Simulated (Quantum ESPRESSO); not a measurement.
# CdS (F-43m): phonons against volume, part 3 of 9

Wanted: mode Grüneisen parameters of CdS and a free-energy fit over volumes.

Quantum ESPRESSO 7.5; DFT PBE+D3(BJ), scalar-relativistic, plane waves, GBRV ultrasoft pseudopotentials.

So far. Step 2 (Probe on a coarse mesh): The start is under 0.61 GPa at this level and looks like an insulator or semiconductor on this mesh. Step 3 (Finding the static equilibrium): After the last step pw.x solved the final cell once more on a basis chosen for it, which moves the energy without moving the atoms.

## (4) Ground state at this cell

A tight ground state at this cell gives the energy of this member; its pressure is the stress at this cutoff, which can carry an offset from the finite basis.

Input file scf.in:

```
 &control
    calculation='scf',
    prefix='x',
    outdir='./tmp',
    pseudo_dir='./pseudo',
    tprnfor=.true.,
    tstress=.true.,
 /
 &system
    ibrav=0,
    nat=2,
    ntyp=2,
    ecutwfc=40.0,
    ecutrho=240.0,
    occupations='fixed',
    nbnd=11,
    vdw_corr='grimme-d3',
    dftd3_version=4,
    dftd3_threebody=.false.,
 /
 &electrons
    conv_thr=1.0d-12,
    mixing_beta=0.7,
    electron_maxstep=100,
 /
ATOMIC_SPECIES
 Cd    112.4140  Cd.upf
 S      32.0600  S.upf
CELL_PARAMETERS angstrom
     0.000000000    2.927835849    2.927835849
     2.927835849    0.000000000    2.927835849
     2.927835849    2.927835849    0.000000000
ATOMIC_POSITIONS crystal
 Cd     0.000000000   0.000000000   0.000000000
 S      0.250000000   0.250000000   0.250000000
K_POINTS automatic
 8 8 8 0 0 0
```

The run is started by

```console
OMP_NUM_THREADS=1 mpirun -n 8 pw.x -nk 8 -in scf.in > scf.out
```

The program printed:

```text
[banner, memory and clock lines left out]
Program PWSCF v.7.5

     Message from routine setup:
     using ibrav=0 with symmetry is DISCOURAGED, use correct ibrav instead

     G-vector sticks info

     bravais-lattice index     =            0
     lattice parameter (alat)  =       7.8246  a.u.
     unit-cell volume          =     338.7402 (a.u.)^3
     number of atoms/cell      =            2
     number of atomic types    =            2
     number of electrons       =        18.00
     number of Kohn-Sham states=           11
     kinetic-energy cutoff     =      40.0000  Ry
     charge density cutoff     =     240.0000  Ry
     scf convergence threshold =      1.0E-12
     mixing beta               =       0.7000
     number of iterations used =            8  plain     mixing
     Exchange-correlation=  SLA  PW   PBX  PBC
                           (   1   4   3   4   0   0   0)

     celldm(1)=   7.824572  celldm(2)=   0.000000  celldm(3)=   0.000000
     celldm(4)=   0.000000  celldm(5)=   0.000000  celldm(6)=   0.000000

     crystal axes: (cart. coord. in units of alat)
               a(1) = (   0.000000   0.707107   0.707107 )
               a(2) = (   0.707107   0.000000   0.707107 )
               a(3) = (   0.707107   0.707107   0.000000 )

     reciprocal axes: (cart. coord. in units 2 pi/alat)
               b(1) = ( -0.707107  0.707107  0.707107 )
               b(2) = (  0.707107 -0.707107  0.707107 )
               b(3) = (  0.707107  0.707107 -0.707107 )

     PseudoPot. # 1 for Cd read from file:
     ./pseudo/Cd.upf
     Pseudo is Ultrasoft + core correction, Zval = 12.0
     Using radial grid of  889 points,  6 beta functions with:
                l(1) =   0
                l(2) =   0
                l(3) =   1
                l(4) =   1
                l(5) =   2
                l(6) =   2
     Q(r) pseudized with  6 coefficients,  rinner =    1.000   1.000   1.000
                                                       1.000   1.000

     PseudoPot. # 2 for S  read from file:
     ./pseudo/S.upf
     Pseudo is Ultrasoft + core correction, Zval =  6.0
     Using radial grid of  907 points,  6 beta functions with:
                l(1) =   0
                l(2) =   0
                l(3) =   1
                l(4) =   1
                l(5) =   2
                l(6) =   2
     Q(r) pseudized with  8 coefficients,  rinner =    1.300   1.300   1.300
                                                       1.300   1.300

     atomic species   valence    mass     pseudopotential
     Cd               12.00   112.41400     Cd( 1.00)
     S                 6.00    32.06000     S ( 1.00)

     24 Sym. Ops. (no inversion) found

   Cartesian axes

     site n.     atom                  positions (alat units)
         1        Cd     tau(   1) = (   0.0000000   0.0000000   0.0000000  )
         2        S      tau(   2) = (   0.3535534   0.3535534   0.3535534  )

     DFT-D3 Dispersion Correction (no 3-body):
       Reference C6 values for interpolation:

         atom   Coordination number   C6
         S          0.000           268.01
         S          0.995           261.99
         S          1.990           251.62
         Cd         0.000           936.38
         Cd         1.954           526.90

       Values used:

         atom   Coordination number  R0_AB[au]  C6      C8
         Cd         4.260            3.271    526.90  49267.81
         S          3.884            3.128    251.62  12327.25

         Molecular C6 ( Ry / a.u.^6 ) =      1503.56

     number of k points=    29
                       cart. coord. in units 2pi/alat
        k(    1) = (   0.0000000   0.0000000   0.0000000), wk =   0.0039062
        k(    2) = (   0.0883883   0.0883883  -0.0883883), wk =   0.0312500
        k(    3) = (   0.1767767   0.1767767  -0.1767767), wk =   0.0312500
        k(    4) = (   0.2651650   0.2651650  -0.2651650), wk =   0.0312500
        k(    5) = (  -0.3535534  -0.3535534   0.3535534), wk =   0.0156250
        k(    6) = (   0.1767767   0.0000000   0.0000000), wk =   0.0234375
        k(    7) = (   0.2651650   0.0883883  -0.0883883), wk =   0.0937500
        k(    8) = (   0.3535534   0.1767767  -0.1767767), wk =   0.0937500
        k(    9) = (  -0.2651650  -0.4419417   0.4419417), wk =   0.0937500
        k(   10) = (  -0.1767767  -0.3535534   0.3535534), wk =   0.0937500
        k(   11) = (  -0.0883883  -0.2651650   0.2651650), wk =   0.0937500
        k(   12) = (   0.0000000  -0.1767767   0.1767767), wk =   0.0468750
        k(   13) = (   0.3535534   0.0000000   0.0000000), wk =   0.0234375
        k(   14) = (   0.4419417   0.0883883  -0.0883883), wk =   0.0937500
        k(   15) = (  -0.1767767  -0.5303301   0.5303301), wk =   0.0937500
        k(   16) = (  -0.0883883  -0.4419417   0.4419417), wk =   0.0937500
[...]
k(   22) = (   0.3535534   0.1767767   0.0000000), wk =   0.0937500
        k(   23) = (  -0.2651650  -0.4419417   0.6187184), wk =   0.1875000
        k(   24) = (  -0.1767767  -0.3535534   0.5303301), wk =   0.0937500
        k(   25) = (  -0.1767767  -0.5303301   0.7071068), wk =   0.0937500
        k(   26) = (  -0.0883883  -0.4419417   0.6187184), wk =   0.1875000
        k(   27) = (   0.0000000  -0.3535534   0.5303301), wk =   0.0937500
        k(   28) = (  -0.7071068   0.1767767  -0.0000000), wk =   0.0468750
        k(   29) = (  -0.7071068   0.3535534   0.0000000), wk =   0.0234375

     Dense  grid:    21331 G-vectors     FFT dimensions: (  40,  40,  40)

     Smooth grid:    11575 G-vectors     FFT dimensions: (  32,  32,  32)

     Check: negative core charge=   -0.000002

     Initial potential from superposition of free atoms

     starting charge      17.4999, renormalised to      18.0000

     negative rho (up, down):  2.329E-02 0.000E+00
     Starting wfcs are   13 randomized atomic wfcs

     per-process dynamical memory:    32.7 Mb

     Self-consistent Calculation

     iteration #  1     ecut=    40.00 Ry     beta= 0.70
     Davidson diagonalization with overlap
     ethr =  1.00E-02,  avg # of iterations =  3.0

     Threshold (ethr) on eigenvalues was too large:
     Diagonalizing with lowered threshold

     Davidson diagonalization with overlap
     ethr =  5.97E-04,  avg # of iterations =  2.0

     negative rho (up, down):  2.248E-02 0.000E+00

     total energy              =    -138.90983226 Ry
     estimated scf accuracy    <       0.11119007 Ry

     iteration #  2     ecut=    40.00 Ry     beta= 0.70
     Davidson diagonalization with overlap
     ethr =  6.18E-04,  avg # of iterations =  2.2

[...]
total energy              =    -138.96004990 Ry
     estimated scf accuracy    <       0.00000034 Ry

     iteration #  7     ecut=    40.00 Ry     beta= 0.70
     Davidson diagonalization with overlap
     ethr =  1.87E-09,  avg # of iterations =  7.0

     negative rho (up, down):  2.341E-02 0.000E+00

     total energy              =    -138.96005081 Ry
     estimated scf accuracy    <       0.00000012 Ry

     iteration #  8     ecut=    40.00 Ry     beta= 0.70
     Davidson diagonalization with overlap
     ethr =  6.53E-10,  avg # of iterations =  2.1

     negative rho (up, down):  2.341E-02 0.000E+00

     total energy              =    -138.96005084 Ry
     estimated scf accuracy    <          2.8E-09 Ry

     iteration #  9     ecut=    40.00 Ry     beta= 0.70
     Davidson diagonalization with overlap
     ethr =  1.57E-11,  avg # of iterations =  5.8

     negative rho (up, down):  2.341E-02 0.000E+00

     total energy              =    -138.96005084 Ry
     estimated scf accuracy    <          3.0E-09 Ry

     iteration # 10     ecut=    40.00 Ry     beta= 0.70
     Davidson diagonalization with overlap
     ethr =  1.57E-11,  avg # of iterations =  2.0

     negative rho (up, down):  2.341E-02 0.000E+00

     total energy              =    -138.96005084 Ry
     estimated scf accuracy    <          1.2E-10 Ry

     iteration # 11     ecut=    40.00 Ry     beta= 0.70
     Davidson diagonalization with overlap
     ethr =  6.78E-13,  avg # of iterations =  4.0

     negative rho (up, down):  2.341E-02 0.000E+00

     total energy              =    -138.96005084 Ry
     estimated scf accuracy    <          7.3E-12 Ry

     iteration # 12     ecut=    40.00 Ry     beta= 0.70
     Davidson diagonalization with overlap
     ethr =  1.00E-13,  avg # of iterations =  2.7

     negative rho (up, down):  2.341E-02 0.000E+00

     total energy              =    -138.96005084 Ry
     estimated scf accuracy    <          1.4E-12 Ry

     iteration # 13     ecut=    40.00 Ry     beta= 0.70
     Davidson diagonalization with overlap
     ethr =  1.00E-13,  avg # of iterations =  1.0

     negative rho (up, down):  2.341E-02 0.000E+00

     End of self-consistent calculation

          k = 0.0000 0.0000 0.0000 (  1459 PWs)   bands (ev):

    -6.8428  -2.1943  -2.1943  -2.1943  -1.7281  -1.7281   5.4809   5.4809
     5.4809   6.5704  11.9833

          k = 0.0884 0.0884-0.0884 (  1438 PWs)   bands (ev):

    -6.7815  -2.1723  -2.1723  -2.1414  -1.7290  -1.7290   4.4577   5.3599
     5.3599   7.4095  11.7246

          k = 0.1768 0.1768-0.1768 (  1441 PWs)   bands (ev):

    -6.6322  -2.1248  -2.1248  -1.9528  -1.7237  -1.7237   3.0027   5.0869
     5.0869   8.2058  11.7248

          k = 0.2652 0.2652-0.2652 (  1441 PWs)   bands (ev):

    -6.4824  -2.0882  -2.0882  -1.7041  -1.7041  -1.6075   1.7180   4.8342
     4.8342   8.4390  12.4254

          k =-0.3536-0.3536 0.3536 (  1458 PWs)   bands (ev):

    -6.4206  -2.0770  -2.0770  -1.6911  -1.6911  -1.3590   1.1236   4.7339
     4.7339   8.4499  12.8939

          k = 0.1768 0.0000 0.0000 (  1439 PWs)   bands (ev):

    -6.7612  -2.1515  -2.1512  -2.1512  -1.7435  -1.7158   4.4558   5.1584
     5.1584   7.7052  11.3140

          k = 0.2652 0.0884-0.0884 (  1442 PWs)   bands (ev):

    -6.6415  -2.1218  -2.1002  -2.0151  -1.7460  -1.7036   3.3843   4.8414
     4.8984   8.5057  11.0441

          k = 0.3536 0.1768-0.1768 (  1440 PWs)   bands (ev):

    -6.4925  -2.0841  -2.0575  -1.8017  -1.6891  -1.6436   2.1347   4.5492
     4.5988   8.9513  11.4798

          k =-0.2652-0.4419 0.4419 (  1450 PWs)   bands (ev):

    -6.4023  -2.0652  -2.0438  -1.7309  -1.6878  -1.3487   1.2966   4.2536
     4.5530   9.0279  11.7502

          k =-0.1768-0.3536 0.3536 (  1453 PWs)   bands (ev):

    -6.4226  -2.0635  -2.0566  -1.7155  -1.7135  -1.4293   1.4918   4.1584
     4.7254   9.0348  11.8919

          k =-0.0884-0.2652 0.2652 (  1436 PWs)   bands (ev):

    -6.5419  -2.0959  -2.0818  -1.8340  -1.7403  -1.6740   2.5239   4.3355
     5.0310   8.8613  11.7249

          k = 0.0000-0.1768 0.1768 (  1432 PWs)   bands (ev):

    -6.6909  -2.1470  -2.1256  -2.0546  -1.7422  -1.7129   3.6935   4.8115
     5.3021   8.1594  11.4689

          k = 0.3536 0.0000 0.0000 (  1427 PWs)   bands (ev):

    -6.5639  -2.0388  -2.0388  -2.0249  -1.7435  -1.6857   3.1742   4.4699
     4.4699   9.0228  10.2832

          k = 0.4419 0.0884-0.0884 (  1438 PWs)   bands (ev):

    -6.4454  -2.0252  -1.9831  -1.9003  -1.6720  -1.6164   2.3819   4.0437
     4.1917   9.4625  10.2781

          k =-0.1768-0.5303 0.5303 (  1456 PWs)   bands (ev):

    -6.3569  -2.0245  -1.9630  -1.8147  -1.6767  -1.3264   1.6462   3.5372
     4.1461   9.6634  10.9311

          k =-0.0884-0.4419 0.4419 (  1456 PWs)   bands (ev):

    -6.3486  -2.0312  -1.9807  -1.7570  -1.7092  -1.2423   1.5228   3.2458
     4.3553   9.8266  11.2988

          k = 0.0000-0.3536 0.3536 (  1456 PWs)   bands (ev):

[...]
k = 0.5303-0.0000 0.0000 (  1451 PWs)   bands (ev):

[...]
k =-0.0884-0.6187 0.6187 (  1447 PWs)   bands (ev):

[...]
k = 0.0000-0.5303 0.5303 (  1448 PWs)   bands (ev):

[...]
k =-0.7071 0.0000 0.0000 (  1428 PWs)   bands (ev):

[...]
k = 0.3536 0.1768 0.0000 (  1438 PWs)   bands (ev):

    -6.5225  -2.0740  -2.0483  -1.8881  -1.7205  -1.6688   2.6967   4.1151
     4.7345   9.2588  10.8599

          k =-0.2652-0.4419 0.6187 (  1450 PWs)   bands (ev):

    -6.4045  -2.0390  -2.0139  -1.7913  -1.6951  -1.4437   1.8475   3.6748
     4.4318   9.7244  11.2415

          k =-0.1768-0.3536 0.5303 (  1452 PWs)   bands (ev):

    -6.3562  -2.0342  -1.9975  -1.7522  -1.7018  -1.2483   1.4058   3.5678
     4.2731   9.7989  11.2985

          k =-0.1768-0.5303 0.7071 (  1442 PWs)   bands (ev):

    -6.3575  -1.9865  -1.9597  -1.8499  -1.6715  -1.4027   1.9160   3.5566
     3.9157   9.8835  10.2837

          k =-0.0884-0.4419 0.6187 (  1453 PWs)   bands (ev):

    -6.3104  -1.9919  -1.9428  -1.7938  -1.6953  -1.1843   1.6043   3.1550
     3.7891  10.1994  10.8914

          k = 0.0000-0.3536 0.5303 (  1451 PWs)   bands (ev):

    -6.3298  -2.0057  -1.9665  -1.7687  -1.7136  -1.2186   1.6560   3.0771
     4.0478  10.3346  11.1674

          k =-0.7071 0.1768-0.0000 (  1450 PWs)   bands (ev):

    -6.2908  -1.9752  -1.9066  -1.8245  -1.6685  -1.2022   1.5846   3.4226
     3.4671   9.7503  10.2641

          k =-0.7071 0.3536 0.0000 (  1448 PWs)   bands (ev):

    -6.2916  -1.9679  -1.9481  -1.7652  -1.7207  -1.1167   1.6118   3.2404
     3.3195  10.8287  10.9171

     highest occupied, lowest unoccupied level (ev):     5.4809    6.5704

!    total energy              =    -138.96005084 Ry
     estimated scf accuracy    <          1.1E-13 Ry

     The total energy is the sum of the following terms:
     one-electron contribution =     -38.87849818 Ry
     hartree contribution      =      32.84864704 Ry
     xc contribution           =     -47.86975121 Ry
     ewald contribution        =     -85.01596039 Ry
     DFT-D3 Dispersion         =      -0.04448810 Ry

     convergence has been achieved in  13 iterations

     negative rho (up, down):  2.341E-02 0.000E+00

     Forces acting on atoms (cartesian axes, Ry/au):

     atom    1 type  1   force =     0.00000000   -0.00000000    0.00000000
     atom    2 type  2   force =    -0.00000000    0.00000000   -0.00000000

     Total force =     0.000000     Total SCF correction =     0.000000

     Computing stress (Cartesian axis) and pressure

     negative rho (up, down):  2.341E-02 0.000E+00
          total   stress  (Ry/bohr**3)                   (kbar)     P=        0.34
   0.00000230   0.00000000   0.00000000            0.34        0.00        0.00
   0.00000000   0.00000230   0.00000000            0.00        0.34        0.00
   0.00000000   0.00000000   0.00000230            0.00        0.00        0.34

     XML data file, charge density, pseudopotentials, collected wavefunctions
```

The job ended after 5.8 s (8 MPI ranks of Intel Xeon at 2.70GHz, shared host).

On a basis chosen for the relaxed cell the pressure is 0.034 GPa, small enough for phonons.

## (5) Ph1.000 field d3hess

Input file d3hess.in:

```
 &input
    prefix='x',
    outdir='./tmp',
    step=0.001,
 /
```

The run is started by

```console
d3hess.x -in d3hess.in > d3hess.out
```

The program printed:

```text
[banner, memory and clock lines left out]
Program d3hess v.7.5

     ./tmp/x.save/

     IMPORTANT: XC functional enforced from input :
     Exchange-correlation= PBE
                           (   1   4   3   4   0   0   0)
     Any further DFT definition will be discarded
     Please, verify this is what you really want

     G-vector sticks info

     Check: negative core charge=   -0.000002

     negative rho (up, down):  2.341E-02 0.000E+00

     Differentiation step:           0.001000000000
     DFT-D3 version:    4
     DFT-D3 threebody: F
     Using a general (and memory consuming) algorithm for any q

 |G(force)| =   9.6261325977750715E-003  supercell gradient
 |G(force)| =   1.4437193021664164E-008  supercell gradient for atoms in the unit cell
 |G(force)| =   1.4437193021664164E-008  unit cell gradient

     Number of images for CN:    7   7   7

     Number of images for VdW:   15  15  15

     DFT-D3 dispersion forces in the unit cell:
     atom    1 type  1   force =     0.00000000    0.00000000    0.00000000
     atom    2 type  2   force =    -0.00000000   -0.00000000   -0.00000000

     Number of cells replicated along each semiaxis:   15  15  15

     Number of cells used for Hessian allocations:   15  15  15
     Number of cells in the supercell (Hessian):     29791
     Number of atoms in the supercell (Hessian):     59582
     Hessian allocation dimensions:   1072476

     Three body terms in DFT-D3 disabled for Hessian calculation
     Displacement step:    1   1  -1

 |G(force)| =   1.3495101732387360E-002  supercell gradient
 |G(force)| =   1.2147282102343261E-007  supercell gradient for atoms in the unit cell
 |G(force)| =   1.2147282102343261E-007  unit cell gradient
     Displacement step:    1   1   1

 |G(force)| =   1.3495384647181705E-002  supercell gradient
 |G(force)| =   1.1180950870746805E-007  supercell gradient for atoms in the unit cell
 |G(force)| =   1.1180950870746805E-007  unit cell gradient
 |H(unit cell)| =   2.2365761094220013E-007
     Displacement step:    1   2  -1

 |G(force)| =   1.3495101732387205E-002  supercell gradient
 |G(force)| =   1.2147282102411186E-007  supercell gradient for atoms in the unit cell
 |G(force)| =   1.2147282102411186E-007  unit cell gradient
     Displacement step:    1   2   1

 |G(force)| =   1.3495384647181995E-002  supercell gradient
 |G(force)| =   1.1180950870650421E-007  supercell gradient for atoms in the unit cell
 |G(force)| =   1.1180950870650421E-007  unit cell gradient
 |H(unit cell)| =   2.2365761094340178E-007
     Displacement step:    1   3  -1

 |G(force)| =   1.3495101732386989E-002  supercell gradient
 |G(force)| =   1.2147282102437616E-007  supercell gradient for atoms in the unit cell
 |G(force)| =   1.2147282102437616E-007  unit cell gradient
     Displacement step:    1   3   1

 |G(force)| =   1.3495384647181903E-002  supercell gradient
 |G(force)| =   1.1180950870650324E-007  supercell gradient for atoms in the unit cell
 |G(force)| =   1.1180950870650324E-007  unit cell gradient
 |H(unit cell)| =   2.2365761094345255E-007
     Displacement step:    2   1  -1

 |G(force)| =   9.6266893354001459E-003  supercell gradient
 |G(force)| =   3.0020786661774918E-007  supercell gradient for atoms in the unit cell
 |G(force)| =   3.0020786661774918E-007  unit cell gradient
     Displacement step:    2   1   1

 |G(force)| =   9.6261555996680799E-003  supercell gradient
 |G(force)| =   3.1004746583293516E-007  supercell gradient for atoms in the unit cell
 |G(force)| =   3.1004746583293516E-007  unit cell gradient
 |H(unit cell)| =   6.0045397006802628E-007
     Displacement step:    2   2  -1

 |G(force)| =   9.6266893354001581E-003  supercell gradient
 |G(force)| =   3.0020786661988566E-007  supercell gradient for atoms in the unit cell
 |G(force)| =   3.0020786661988566E-007  unit cell gradient
     Displacement step:    2   2   1

 |G(force)| =   9.6261555996680938E-003  supercell gradient
 |G(force)| =   3.1004746582958663E-007  supercell gradient for atoms in the unit cell
 |G(force)| =   3.1004746582958663E-007  unit cell gradient
 |H(unit cell)| =   6.0045397007491488E-007
     Displacement step:    2   3  -1

 |G(force)| =   9.6266893354000575E-003  supercell gradient
 |G(force)| =   3.0020786661651066E-007  supercell gradient for atoms in the unit cell
 |G(force)| =   3.0020786661651066E-007  unit cell gradient
     Displacement step:    2   3   1

 |G(force)| =   9.6261555996680348E-003  supercell gradient
 |G(force)| =   3.1004746582908635E-007  supercell gradient for atoms in the unit cell
 |G(force)| =   3.1004746582908635E-007  unit cell gradient
 |H(unit cell)| =   6.0045397006741843E-007

     Writing Hessian on file: ./tmp/x.hess
```

Wall time 2.1 s (1 thread).

(Continued in part 4 of 9.)

[Logs are printed without paths, hosts, clocks, repeated set-up lines and the standing remarks that a program may print on its own settings, such as how far it seeks lower states.]

[Hosts, paths, dates, database ids (printed as entryN), source tags and the programs' standing remarks are cut or masked in the printed files.]

[A step with changed settings may run another functional than the one named; its input shows which.]

[Of the runs on displaced cells, only some may be shown.]
